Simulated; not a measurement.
# SnPt (model cell, started as CsCl type): a soft mode frozen in, part 2 of 2

Which phase does SnPt (model cell, started as CsCl type) fall into along its unstable mode, and how much energy does it gain?

DFT PBE, scalar-relativistic, plane waves, PAW.

So far, highest frequency on the path or at a solved wavevector (cm⁻¹): step 2 (response at finite wavevector) 156. Also lowest frequency on the path (cm⁻¹): step 2 -45.0.

The structure was built from a prototype and need not be the compound's stable phase.

### 4. The mode frozen in, largest atomic shift 0.14 Å

The atoms are moved along the unstable eigenvector, the largest shift by 0.14 Å, with the cell fixed.

File input.yaml:

```yaml
crystal:
  lattice:
    - [-3.3808514485, 0.0, 0.0]
    - [0.0, -3.3808514485, -3.3808514485]
    - [0.0, -3.3808514485, 3.3808514485]
  atoms:
    - { symbol: Pt, position: [0.0, 0.4792951565, 0.5207048435] }
    - { symbol: Pt, position: [0.0, 1.0207048435, 0.9792951565] }
    - { symbol: Sn, position: [0.5, -0.0106224515, 0.4893775485] }
    - { symbol: Sn, position: [0.5, 0.5106224515, 0.0106224515] }
kpoints:
  mp_grid: { grid: [12, 8, 8] }
hamiltonian:
  xc: pbe
scf:
  occupations: { method: methfessel_paxton, width: 0.15 }
output:
  forces: true
  stress: true
  eigenvalues: true
```

Run with:

```sh
$ dft run input.yaml --threads 4 --pin off --max-ram 7168MiB --backend cpu --events-out ev --progress --plain --runs-dir out
```

Numbers of over 12 decimals in the logs are rounded to 6 here.

What it wrote:

```text
[...]
Crystal: 4 atoms, lattice volume = 77.287 Å³
Basis set: ecut = 420 eV, 1507 PW (Γ), exchange–correlation on 48×64×64 points (8 copies of the dense FFT grid, shifted against one another)
Bands: 39, of which v1, the nominal top of the filled ones, is band 32 counted from 1 (31 counted from 0)
Symmetry: 8 space group operations
[...]
k-points: 147 of 768
[...]
k-point 0: bands = [... 28 lower, 14.8759, 14.9749, 15.4682, 17.1766, 17.2875, 19.1416, 19.1881, 19.5128, ... 3 higher]
  k-point 1: bands = [... 28 lower, 14.8224, 14.8308, 15.5747, 17.1909, 17.9085, 18.6964, 19.2009, 19.4080, ... 3 higher]
  k-point 2: bands = [... 28 lower, 14.4933, 14.7666, 15.8688, 17.1146, 17.9840, 18.5950, 19.5951, 20.1068, ... 3 higher]
  k-point 146: bands = [... 28 lower, 14.3056, 14.4761, 15.6172, 15.6404, 17.1274, 17.2573, 17.3476, 17.3771, ... 3 higher]
[key lines of the parts left out:]
SCF converged after 6 iterations
Free energy (F): -37095.312356 eV
Fermi energy:    17.128881 eV
P = ⅓ Tr σ = 0.3195 GPa (3.195 kbar)
```

Elapsed: 6.1 s, on 4 threads of Intel Xeon Platinum 8259CL at 2.50GHz (Skylake/Cascade Lake), shared host; peak memory 0.65 GiB.

Numbers from this step:

- pressure: 0.3195 GPa
- energy from the undistorted cell: -4.553 meV/atom

The energy, extrapolated to zero smearing, is -4.55 meV/atom against the undistorted cell.

The run ends at a pressure of 0.32 GPa, with forces up to 0.029 eV/Å.

### 5. Energy along the mode, all amplitudes (two of the runs are shown above)

An imaginary frequency means negative curvature, so the energy should fall and then rise again as anharmonic terms take over.

Numbers from this step:

```yaml
depth_at_the_lowest_point_sampled: 4.553 meV/atom
largest_atomic_shift_at_that_point: 0.14 Å
```

Energy from the parent against largest atomic shift:

```csv
largest atomic shift (Å),energy from the parent (meV/atom)
0.000,0
0.040,-0.706
0.080,-2.29
0.140,-4.55
0.220,-2.47
0.320,22.5
```

Displacement at unit largest shift by atom:

```csv
atom,x (Å),y (Å),z (Å),size
Pt1,0.00,0.00,1.00,1.00
Pt2,0.00,0.00,-1.00,1.00
Sn3,0.00,0.51,0.00,0.51
Sn4,0.00,-0.51,0.00,0.51
```

The lowest of the steps tried is at 0.14 Å, 4.55 meV/atom below the parent; the bottom of the well need not coincide with a step.

### 6. Relaxation from the frozen mode

Starting from the lowest point found, all atoms and the cell are let go, so that strain and other modes of the same symmetry can join in.

Changes to input.yaml since step 4:

```diff
@@ -20 +20,6 @@
   eigenvalues: true
+relax:
+  adjacent_minimum: "off"
+  f_tol: 0.002
+  max_steps: 120
+  cell: { stress_tol: 0.03 }
```

What it wrote:

```text
[...]
Crystal: 4 atoms, lattice volume = 77.287 Å³
Basis set: ecut = 420 eV, 1507 PW (Γ), exchange–correlation on 48×64×64 points (8 copies of the dense FFT grid, shifted against one another)
Bands: 39, of which v1, the nominal top of the filled ones, is band 32 counted from 1 (31 counted from 0)
Symmetry: 8 space group operations
[...]
k-points: 147 of 768
[...]
SCF iter   1: F=—  HF=-37095.312226 eV  |F-HF|=—  |Δ(HF+E_count)|=         —  Δρ=2.86e-3  dr2=5.17e-3  ethr=1.77e-3  ⟨swp⟩=6.7  Hψ=22839  notcnv=0  defer=1
[...]
SCF iter   6: F=-37095.312356 eV  HF=-37095.312356 eV  |F-HF|=4.54e-9  |Δ(HF+E_count)|=   3.18e-8  S|Δr|=    0.00e0  Δρ=4.59e-6  dr2=1.73e-8  ethr=1.56e-10  ⟨swp⟩=8.4  Hψ=25033  notcnv=0
SCF 1 converged in 6 iterations: F = -37095.312356 eV  dr2 = 1.73e-8
[...]
relax step   1: F+E_penalty+E_count = -37095.31235578 eV  Δ(F+E_penalty+E_count) = +0.000e0 eV  max|allowed force component| = 2.915e-2 eV/Å  Δτ_max = 0.0000 Å  P = +0.320 GPa  Ω = 77.287 Å³  (6 SCF iters, dr2 threshold 1.00e-7 eV, accepted)
Crystal: 4 atoms, lattice volume = 77.852 Å³
Basis set: ecut = 420 eV, 1503 PW (Γ), exchange–correlation on 48×64×64 points (8 copies of the dense FFT grid, shifted against one another)
[...]
SCF iter   5: F=-37095.320162 eV  HF=-37095.320162 eV  |F-HF|=3.54e-8  |Δ(HF+E_count)|=   3.23e-8  S|Δr|=    0.00e0  Δρ=1.86e-5  dr2=2.70e-7  ethr=6.25e-10  ⟨swp⟩=3.9  Hψ=22358  notcnv=0
SCF 2 converged in 5 iterations: F = -37095.320162 eV  dr2 = 2.70e-7
relax step   2: F+E_penalty+E_count = -37095.32016242 eV  Δ(F+E_penalty+E_count) = -7.807e-3 eV  max|allowed force component| = 5.180e-2 eV/Å  Δτ_max = 0.0244 Å  P = -0.519 GPa  Ω = 77.852 Å³  energy of the carried Pulay correction = -2.651e-4 eV  (5 SCF iters, dr2 threshold 4.00e-7 eV, accepted)
Crystal: 4 atoms, lattice volume = 77.410 Å³
Basis set: ecut = 420 eV, 1511 PW (Γ), exchange–correlation on 48×64×64 points (8 copies of the dense FFT grid, shifted against one another)
[...]
SCF iter   5: F=-37095.322757 eV  HF=-37095.322758 eV  |F-HF|=8.25e-8  |Δ(HF+E_count)|=   1.40e-7  S|Δr|=    0.00e0  Δρ=1.33e-5  dr2=1.59e-7  ethr=6.25e-10  ⟨swp⟩=5.9  Hψ=23100  notcnv=0
SCF 3 converged in 5 iterations: F = -37095.322757 eV  dr2 = 1.59e-7
relax step   3: F+E_penalty+E_count = -37095.32275749 eV  Δ(F+E_penalty+E_count) = -2.595e-3 eV  max|allowed force component| = 1.668e-2 eV/Å  Δτ_max = 0.0223 Å  P = +0.205 GPa  Ω = 77.410 Å³  energy of the carried Pulay correction = -5.784e-5 eV  (5 SCF iters, dr2 threshold 4.00e-7 eV, accepted)
[...]
relax step   4: F+E_penalty+E_count = -37095.32314164 eV  Δ(F+E_penalty+E_count) = -3.841e-4 eV  max|allowed force component| = 2.905e-2 eV/Å  Δτ_max = 0.0093 Å  P = -0.108 GPa  Ω = 77.619 Å³  energy of the carried Pulay correction = -1.557e-4 eV  (5 SCF iters, dr2 threshold 3.40e-7 eV, accepted)
[...]
relax step   5: F+E_penalty+E_count = -37095.32337077 eV  Δ(F+E_penalty+E_count) = -2.291e-4 eV  max|allowed force component| = 9.112e-4 eV/Å  Δτ_max = 0.0051 Å  P = +0.008 GPa  Ω = 77.523 Å³  energy of the carried Pulay correction = -1.111e-4 eV  (5 SCF iters, dr2 threshold 5.34e-8 eV, accepted)
Basis set: ecut = 420 eV, 1511 PW (Γ), exchange–correlation on 48×72×72 points (8 copies of the dense FFT grid, shifted against one another)
[...]
SCF iter   6: F=-37095.323525 eV  HF=-37095.323525 eV  |F-HF|=0.00e0  |Δ(HF+E_count)|=  2.18e-11  S|Δr|=    0.00e0  Δρ=3.73e-8  dr2=7.59e-13  ethr=1.00e-12  ⟨swp⟩=6.0  Hψ=23115  notcnv=0
SCF 6 converged in 6 iterations: F = -37095.323525 eV  dr2 = 7.59e-13
relax step   6: F+E_penalty+E_count = -37095.32352529 eV  Δ(F+E_penalty+E_count) = -1.545e-4 eV  max|allowed force component| = 9.343e-4 eV/Å  Δτ_max = 0.0000 Å  P = +0.007 GPa  Ω = 77.523 Å³  stress off target by 1.01e-2 GPa  SCF on the basis re-selected at this cell (its energy is not comparable with the rows above)  (6 SCF iters)
basis re-selected at this cell: Δ(F+E_penalty+E_count) = -1.545e-4 eV, ΔP = -0.001 GPa vs the last step (what re-selecting the basis moved, of the pressure what is left beyond the Pulay correction that the steps carried, after the strain that the cell walked since its last selection, with what the two solves' SCF thresholds leave and, on support functions, any second-order correction that the steps lacked; it is no measure of the basis error at this ecutwfc). The dense FFT grid was sized anew with the basis: this SCF ran on 24×36×36 points, the steps before it on 24×32×32, so part of this shift can come from that change (see relax.cell in the input reference). [rest of the remark cut]
SCF converged after 6 iterations
[...]
Free energy (F): -37095.323525 eV
[...]
Internal energy: -37095.324736 eV  (E = F + TS)
E sigma→0 (E₀):  -37095.323828 eV
Entropy (-TS):   0.001211 eV (0.303 meV/atom)
Fermi energy:    17.025392 eV
Step filling:    the computed levels leave a gap of 0.0003 eV = 0.0 smearing widths at the electron count; against every level under it full and every level over it empty, smearing changes F+E_penalty+E_count by +0.467 meV and its σ→0 estimate by +0.164 meV
[...]
--- Forces (eV/Å), atoms counted from 1 ---
  atom   1  Pt     0.00000000     0.00000000    -0.00070410
  atom   2  Pt     0.00000000     0.00000000     0.00070410
  atom   3  Sn     0.00000000     0.00093433     0.00000000
  atom   4  Sn     0.00000000    -0.00093433     0.00000000
  max |Σ_I F_I| component: 0.00e0 eV/Å
--- Stress (GPa, compression-positive) ---
        0.005702       0.000000       0.000000
        0.000000       0.004371       0.000000
        0.000000       0.000000       0.010092
  P = ⅓ Tr σ = 0.0067 GPa (0.067 kbar)
--- Band table (eV; the first three rows and the last of 147) ---
  k-point 0: bands = [... 28 lower, 14.9098, 14.9300, 15.2269, 16.9257, 17.0108, 18.8222, 19.3786, 19.7227, ... 3 higher]
  k-point 1: bands = [... 28 lower, 14.7616, 14.8699, 15.3319, 16.9423, 17.6187, 18.4040, 19.0445, 19.9639, ... 3 higher]
  k-point 2: bands = [... 28 lower, 14.5513, 14.8114, 15.6110, 16.8664, 17.7639, 18.4243, 19.3280, 20.6095, ... 3 higher]
  k-point 146: bands = [... 28 lower, 14.2881, 14.5376, 15.6134, 15.6485, 16.9713, 17.1778, 17.4317, 17.4888, ... 3 higher]
--- Relaxed structure (5 steps of the walk, 5 accepted, 1 SCFs on fresh bases) ---
  F+E_penalty+E_count = -37095.32352529 eV   max|allowed force component| = 9.343e-4 eV/Å   (the final SCF, on the basis selected at the relaxed cell)
  cell:  # Å, volume = 77.5234 Å³
    - [-3.298296, 0.0, 0.0]
    - [0.0, -3.431219, -3.425035]
    - [0.0, -3.431219, 3.425035]
  atoms:
    - { symbol: Pt, position: [0.0, 0.473540, 0.526460] }
    - { symbol: Pt, position: [0.0, 1.026460, 0.973540] }
    - { symbol: Sn, position: [0.5, -0.014665, 0.485335] }
    - { symbol: Sn, position: [0.5, 0.514665, 0.014665] }
```

Run time: 40 s. Hardware: 4 threads; peak memory 0.7 GiB; 2.1 min of CPU time.

Relaxation path:

```csv
step,energy less that of the first step (eV),largest force component (eV/Å),pressure (GPa),volume (Å³)
1,0.0000,0.0291,0.32,77.29
2,-0.0078,0.0518,-0.52,77.85
3,-0.0104,0.0167,0.20,77.41
4,-0.0108,0.0290,-0.11,77.62
5,-0.0110,0.0009,0.01,77.52
6*,-0.0112,0.0009,0.01,77.52
```

Relaxation steps marked * repeat the geometry before them on a plane-wave basis chosen anew for their cell, so energy and pressure can jump there.

Forces are held to the 8 operations that the run works with; a distortion that breaks them can't arise in this run.

```csv
"conventional cell, symmetrised",before,after,change
a (Å),6.762,6.850,+1.3 %
b (Å),6.762,6.862,+1.5 %
c (Å),3.381,3.298,-2.4 %
volume (Å³/atom),19.32,19.38,+0.3 %
```

The atoms that moved most (Å, as changes of fractional coordinates times the final cell):

```csv
atom,dx,dy,dz,length
Pt1,0.000,0.000,0.039,0.039
Pt2,0.000,0.000,-0.039,0.039
Sn4,0.000,-0.028,0.000,0.028
Sn3,0.000,0.028,0.000,0.028
```

The relaxed structure:

```cif
data_structure
_symmetry_space_group_name_H-M 'P 1'
_symmetry_Int_Tables_number 1
_cell_length_a 3.2983
_cell_length_b 4.8481
_cell_length_c 4.8481
_cell_angle_alpha 89.897
_cell_angle_beta 90.000
_cell_angle_gamma 90.000
_cell_volume 77.52
loop_
_atom_site_label
_atom_site_type_symbol
_atom_site_fract_x
_atom_site_fract_y
_atom_site_fract_z
_atom_site_occupancy
Pt1 Pt 0.00000 0.47354 0.52646 1
Pt2 Pt 0.00000 0.02646 0.97354 1
Sn3 Sn 0.50000 0.98533 0.48533 1
Sn4 Sn 0.50000 0.51467 0.01467 1
```

This step gave:

| Quantity | Value |
| --- | --- |
| pressure | 0.006722 GPa |
| volume per atom | 19.38 Å³ |

The distorted start has space group Cmmm; the relaxation ends in Cmmm.

### 7. Modes of the new phase, k-mesh 12×8×8

A relaxed structure may still be a saddle point, so its zone-centre modes are computed. No field response is asked, since the mesh shows no gap.

input.yaml, the sections that differ from step 6:

```yaml
crystal:
  lattice:
    - [-3.2982958473, 0.0, 0.0]
    - [0.0, -3.4312187919, -3.4250353772]
    - [0.0, -3.4312187919, 3.4250353772]
  atoms:
    - { symbol: Pt, position: [0.0, 0.4735396533, 0.5264603467] }
    - { symbol: Pt, position: [0.0, 1.0264603467, 0.9735396533] }
    - { symbol: Sn, position: [0.5, -0.0146654938, 0.4853345062] }
    - { symbol: Sn, position: [0.5, 0.5146654938, 0.0146654938] }
output:
  eigenvalues: true
phonons:
  method: dfpt
# kpoints, hamiltonian, scf: as in step 6
# relax: removed
```

What it wrote:

```text
zone centre: on kpoints.mp_grid the ground state, and the responses unless they are solved on pairs of k-points, stand on 238 of the mesh's 768 k-points, reduced under 2 symmetry operations, with k and −k counted as one. Each operation leaves every solved displacement unchanged or reverses it
[...]
Crystal: 4 atoms, lattice volume = 77.523 Å³
Basis set: ecut = 420 eV, 1511 PW (Γ), exchange–correlation on 48×72×72 points (8 copies of the dense FFT grid, shifted against one another)
Bands: 39, of which v1, the nominal top of the filled ones, is band 32 counted from 1 (31 counted from 0)
Symmetry: 8 space group operations
k-points: 238 of 768 (irreducible under 2 space group operations, time reversal used)
[...]
SCF iter   1: F=—  HF=-37095.322940 eV  |F-HF|=—  |Δ(HF+E_count)|=         —  Δρ=2.66e-3  dr2=3.72e-3  ethr=1.77e-3  ⟨swp⟩=6.7  Hψ=37103  notcnv=0  defer=2
[...]
SCF iter  10: F=-37095.323525 eV  HF=-37095.323525 eV  |F-HF|=0.00e0  |Δ(HF+E_count)|=  7.28e-12  S|Δr|=    0.00e0  Δρ=3.02e-8  dr2=6.96e-13  ethr=1.00e-12  ⟨swp⟩=9.2  Hψ=45175  notcnv=0
SCF 1 converged in 10 iterations: F = -37095.323525 eV  dr2 = 6.96e-13
[...]
DFPT response loops at Γ: preconditioner auto → Kerker (q_TF=auto, 2.643 Å⁻¹) (partly filled bands, converged f_vac=0.000); β = 1.00, the filter's whole step (`scf.mixing.beta` (0.50) is not read by the response loops under this deck's `scf.mixing.preconditioner`; to damp them name `kerker` or `kerker_dos`, under which they read `scf.mixing.beta`, and type it under 1.00, their step now; both keys bind the ground state too); Broyden in place of MSR1
SCF converged after 10 iterations
[...]
Free energy (F): -37095.323525 eV
[...]
Internal energy: -37095.324736 eV  (E = F + TS)
E sigma→0 (E₀):  -37095.323828 eV
Entropy (-TS):   0.001211 eV (0.303 meV/atom)
Fermi energy:    17.025392 eV
[...]
--- Band table (eV; the first three rows and the last of 238) ---
  k-point 0: bands = [... 28 lower, 14.9098, 14.9300, 15.2269, 16.9257, 17.0108, 18.8222, 19.3786, 19.7227, ... 3 higher]
  k-point 1: bands = [... 28 lower, 14.7616, 14.8699, 15.3319, 16.9423, 17.6187, 18.4040, 19.0445, 19.9639, ... 3 higher]
  k-point 2: bands = [... 28 lower, 14.5513, 14.8114, 15.6110, 16.8664, 17.7639, 18.4243, 19.3280, 20.6095, ... 3 higher]
  k-point 237: bands = [... 28 lower, 14.2881, 14.5376, 15.6134, 15.6485, 16.9713, 17.1778, 17.4317, 17.4888, ... 3 higher]
--- Phonons (Γ-DFPT): 6 representative perturbations + reference, on 238 of 768 k-points (Σ response iterations 18) ---
  k mesh reduced under 2 symmetry operations, with k and −k counted as one. Each operation leaves every solved displacement unchanged or reverses it
  ASR residual: 5.922e-5 → 0.000e0 eV/Å²; symmetrization residual: 5.299e-5 eV/Å²
  ASR residual per site (eV/Å²): 5.92e-5 5.92e-5 5.54e-5 5.54e-5
  Γ frequencies (cm⁻¹): -48.10 0.00 0.00 0.00 9.88 48.59 55.53 67.84 74.20 74.56 124.52 131.84
  non-analytic LO–TO correction: not included (Born effective charges unavailable; polar crystals: no LO–TO splitting at Γ)
```

Run time: 2.3 min. Hardware: 4 threads; peak memory 2.4 GiB; 7.1 min of CPU time.

This step gave:

```yaml
sum_rule_residual_before_enforcement: 5.92e-5 eV/Å²
point_group: mmm
highest_optical_mode_at_the_zone_centre_no_lo_to_term: 131.8 cm⁻¹
lowest_optical_zone_centre_mode: -48.1 cm⁻¹
```

Patterns of degenerate modes are one choice out of their space. Modes at Γ, with each element's share of the kinetic energy (negative means imaginary):

```csv
mode,frequency (cm⁻¹),symmetry,Pt %,Sn %
1,-48.1,B1g,84,16
2,0.0,acoustic,62,38
3,0.0,acoustic,62,38
4,0.0,acoustic,62,38
5,9.9,B2g,100,0
6,48.6,B3g,0,100
7,55.5,Ag,85,15
8,67.8,B1u,38,62
9,74.2,B3u,38,62
10,74.6,B2u,38,62
11,124.5,B1g,16,84
12,131.8,Ag,15,85
```

Displacements in mode 1 (-48.1 cm⁻¹), the largest set to 1:
```
Pt1  0.00  1.00  0.00
Pt2  0.00 -1.00  0.00
Sn3  0.00  0.00  0.56
Sn4  0.00  0.00 -0.56
```

Displacements in mode 6 (48.6 cm⁻¹), the largest set to 1:
```
Pt1  0.00  0.00  0.00
Pt2  0.00  0.00  0.00
Sn3  1.00  0.00  0.00
Sn4 -1.00  0.00  0.00
```

Before it was imposed, the acoustic sum rule was missed by 5.9e-5 eV/Å². Small misses are needed for a sound result but don't prove that mesh and cutoff are converged. The lowest optical mode is imaginary, 48.1i cm⁻¹, so the energy falls along it.

### 8. What came out

| Quantity | Value |
| --- | --- |
| unstable mode of the parent | q = (0, -0.5, -0.5), 45i cm⁻¹ |
| depth at the lowest point sampled | 4.55 meV/atom |
| largest atomic shift at that point | 0.14 Å |
| space group reached (within 0.01 Å) | Cmmm |
| energy gained over the parent (first relaxation, on the mesh of the frozen mode) | 7.53 meV/atom |
| volume per atom, phase reached | 19.4 Å³ |
| lowest optical zone-centre mode, phase reached | -48.1 cm⁻¹ |
| highest optical mode at the zone centre (no LO-TO term), phase reached | 132 cm⁻¹ |

What this shows: Along this mode the structure falls into Cmmm, 7.53 meV/atom below the parent. At the parent's cell the well is 4.553 meV/atom deep on the steps tried, with its lowest point at a shift of 0.14 Å. Relaxing atoms and cell changes the gain by +2.98 meV/atom against the lowest step (energies at zero smearing). The new phase still has an imaginary mode at the zone centre of its cell, so it is a saddle point on the way to a lower structure. Of the 4 patterns followed to their end from this parent, this one ends 27.4 meV/atom above the lowest, Cmcm. Each path keeps the symmetry of its pattern, so a lower phase may lie along a pattern not tried. With no gap, or one that is small against the smearing, the frequencies hang on the k mesh and the smearing, most of all near Kohn anomalies. Spin-orbit coupling is left out, which can matter for the heavy elements here. The starting cell was built on a prototype and not taken from a measurement, so the phase need not exist.

[Logs are printed without paths, hosts, clocks, repeated set-up lines and the standing remarks that a program may print on its own settings, such as how far it seeks lower states.]

[Hosts, paths, dates, database ids (printed as entryN), source tags and the programs' standing remarks are cut or masked in the printed files.]
